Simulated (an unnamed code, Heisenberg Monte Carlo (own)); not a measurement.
# From J_ij to an ordering temperature, by hand: 1 ML Co on Au(001), 3 substrate layers, relaxed

The couplings of 1 ML Co on Au(001), 3 substrate layers, relaxed come from one DFT run. What ordering temperature do they give in mean field, and can the program's values be reproduced by hand?

Method: PBE; plane-wave spin-polarised DFT, collinear, PAW, exchange couplings from one run's states; PAW set soft_1, in the unnamed code.

In doubt: warnings of the run leave room for a lower electronic state (unnamed code), so energies may not be the lowest and differences between runs may mislead; couplings from runs with rigid moments are approximate, which bears on exchange couplings and what follows from them.

### Step 1. Set-up

The cell holds 4 atoms: 3 Au and 1 Co. Cell: a = 2.878 Å, b = 2.878 Å, c = 19.828 Å, α = 90.0°, β = 90.0°, γ = 90.0°. Relaxed from a cell built as: pseudomorphic film on a typed substrate lattice, hard-sphere layer spacings, unrelaxed, 14 A of vacuum. Vacuum lies along c.

### Step 2. What the run gave

input.yaml reads:

```yaml
crystal:
  lattice:
    - [2.877925, 0.0, 0.0]
    - [0.0, 2.877925, 0.0]
    - [0.0, 0.0, 19.827639]
  atoms:
    - { symbol: Au, position: [0.0, 0.0, 0.34642565] }
    - { symbol: Au, position: [0.5, 0.5, 0.45391379] }
    - { symbol: Au, position: [0.0, 0.0, 0.56398618] }
    - { symbol: Co, position: [0.5, 0.5, 0.64966338], spin: 2.0 }
magnetization:
  spin_polarized: true
kpoints:
  mp_grid: { grid: [16, 16, 1] }
  band_path:
    path: [[0.0, 0.0, 0.0], [0.0, 0.5, 0.0], [0.5, 0.5, 0.0], [0.0, 0.0, 0.0]]
    npoints: 11
hamiltonian:
  xc: pbe
  pseudopotentials: { kind: paw, paw: { folder: soft_1 } }
scf:
  occupations: { method: fermi_dirac, width: 0.1 }
  lower_state_search: "off"
output:
  write_bands: true
  eigenstates:
    nscf_kmesh: { grid: [24, 24, 1] }
    top_band: c74
    exchange_couplings: { magnetic: [{ species: Co }] }
checkpoint:
  read: ground.run
```

Run with:

```bash
> dft run input.yaml --threads 4 --pin off --max-ram 8192MiB --backend cpu --events-out ev --progress --plain --runs-dir out
```

Numbers of over 12 decimals in the logs are rounded to 6 here.

The log of the run:

```text
Engine: dft, aarch64-unknown-linux-gnu
Pseudopotentials: kind: paw
Pseudopotential: Au, paw, valence charge 19, recommended cutoff 420 eV (normal), soft_1/Au.paw
Pseudopotential: Co, paw, valence charge 17, recommended cutoff 420 eV (normal), soft_1/Co.paw
Functional definition: PBE
  parameter kappa = 0.804
  parameter beta = 0.066725
  exchange = pbe_x(kappa = kappa, mu = beta*pi^2/3)
[...]
k-point 0 ↑: bands = [... 33 lower, 2.7404, 2.7404, 2.9604, 3.0447, 3.3301, 3.3301, 4.4828, 6.2392, ... 5 higher]
  k-point 1 ↑: bands = [... 33 lower, 2.6544, 2.7560, 2.9275, 3.0379, 3.2631, 3.3397, 4.6406, 6.4298, ... 5 higher]
  k-point 2 ↑: bands = [... 33 lower, 2.7254, 2.7609, 2.8227, 3.0489, 3.1426, 3.3580, 5.0172, 6.9311, ... 5 higher]
  k-point 44 ↓: bands = [... 33 lower, 4.0777, 5.3708, 5.3801, 6.9783, 6.9783, 9.2553, 9.2553, 10.0708, ... 5 higher]
[key lines of the parts left out:]
SCF converged after 3 iterations
Magnetization: 1.9546 μB (37.9773 up, 36.0227 down)
Free energy (F): -44577.650222 eV
Fermi energy:    4.775888 eV
```

It took 9.4 min on 4 threads of Arm Neoverse V2, shared host; peak memory 3 GiB; 37 min of CPU time.

This run about the ferromagnetic state, at constrained moments, gave the couplings below. The convention is E = −Σ J_ij e_i·e_j over ordered pairs of unit vectors, so every pair counts twice and J > 0 favours parallel moments. The Co atoms that carry the moments see the same couplings, so one of them stands for all; s is +1 for neighbours whose moment is parallel in this state and −1 for opposed ones.

| distance (Å) | neighbours z | s | J (meV) |
| --- | --- | --- | --- |
| 2.88 | 4 | +1 | 17.2 |
| 4.07 | 4 | +1 | 1.37 |
| 5.76 | 4 | +1 | -0.015 |
| 6.44 | 8 | +1 | 0.258 |

Shells beyond 6.44 Å are left out: from this cut on the running sum stays, over the next shells, within 2.5 % of the sum out to 8.6 Å, so closeness to the program's value is partly built in; the exercise shows the formula.

### Step 3. The molecular field

Replace the neighbours of one spin by their thermal mean, ⟨e_j⟩ = s_j m ẑ. Since each pair enters the energy twice, the spin feels E = −h e_z with h = 2 J₀ m and J₀ = Σ z s J. A classical unit vector in this field has m = L(h/k_BT), and the Langevin function starts as L(x) ≈ x/3. A solution with m ≠ 0 first appears where 2 J₀/(3 k_BT) = 1.

| distance (Å) | z × s × J | term (meV) | running J₀ (meV) | 2 J₀/3k_B (K) |
| --- | --- | --- | --- | --- |
| 2.88 | 4 × (+1) × (17.2) | 68.8 | 68.8 | 532 |
| 4.07 | 4 × (+1) × (1.37) | 5.48 | 74.3 | 575 |
| 5.76 | 4 × (+1) × (-0.015) | -0.06 | 74.2 | 574 |
| 6.44 | 8 × (+1) × (0.258) | 2.06 | 76.3 | 590 |

With k_B = 0.08617 meV/K: T = 2 × 76.28 / (3 × 0.08617) = 590 K. The program, summing all shells, gives 587 K.

### Step 4. Spin waves

A small precession e_i ∝ exp(iq·R_i) about the ferromagnet obeys ħω(q) = (2g/μ)[J(0) − J(q)], without damping, with g = 2, μ = 1.969 the moment in Bohr magnetons that a rotation carries, and J(q) = Σ J cos(q·R). At the point M, q = (0.500, 0.500, 0.000) in fractions of the reciprocal vectors:

| distance (Å) | z | Σ cos(q·R) | (z − Σ cos) × J (meV) |
| --- | --- | --- | --- |
| 2.88 | 4 | -4.00 | 138 |
| 4.07 | 4 | 4.00 | 0 |
| 5.76 | 4 | 4.00 | 0 |
| 6.44 | 8 | -8.00 | 4.13 |

The sum is 142 meV, so ħω = 4 × 141.7 / 1.969 = 288 meV. The program's branch has 275 meV there.

### Step 5. A check against total energies

The energy of a collinear order is −Σ z s J a spin, with the signs s of that order. Summed by program over every pair out to 8.6 Å, against the free energies of self-consistent runs at a smearing of 0.1 eV (meV a magnetic atom, above «ferro +»; q in fractions of the reciprocal vectors of the smallest cell):

| typed order | from the couplings | self-consistent | largest moment (μB) |
| --- | --- | --- | --- |
| antiferro q=(0,1/2,0) +− | 80.3 | 86.6 | 1.95 |

### Step 6. Results

| Item | Value |
| --- | --- |
| J₀ from the table | 76.3 meV |
| mean-field temperature by hand | 590 K |
| mean-field temperature of the program | 587 K |
| magnon at M, by hand and by the program | 288 and 275 meV |

**Reading.** The table gives J₀ = 76.3 meV and a mean-field temperature of 590 K, 0.57 % from the program's value. Summed by distance, the neighbours at 2.88 Å support the order most, with 68.8 meV. The couplings miss the energies of the other orders by up to 7 %; leaving out the last 1 Å of pairs moves the sums by up to 1.34 meV.

To bear in mind: Isotropic couplings in fewer than three dimensions give no order above 0 K, so the mean-field number is a scale of the couplings and no transition. In sibling runs with other settings (the kind of rotation; 1 of 1 at rigid moments) this order has 605 K in mean field. This exercise is set only for crystals whose listed pairs give the program's mean-field value within 4 %, so that agreement is no test of the method. Temperatures are for classical spins of fixed length. The program's own search for lower states was off in the run that this rests on.

[Logs and program files are shortened in this print: banners, set-up blocks, solver, clock and traceback lines can be left out without a mark of their own.]

[Logs are printed without paths, hosts, clocks, repeated set-up lines and the standing remarks that a program may print on its own settings, such as how far it seeks lower states.]

[Hosts, paths, dates, database ids (printed as entryN), source tags and the programs' standing remarks are cut or masked in the printed files.]

[Where a cell is said to come from a database of computed structures, the database is the Materials Project.]
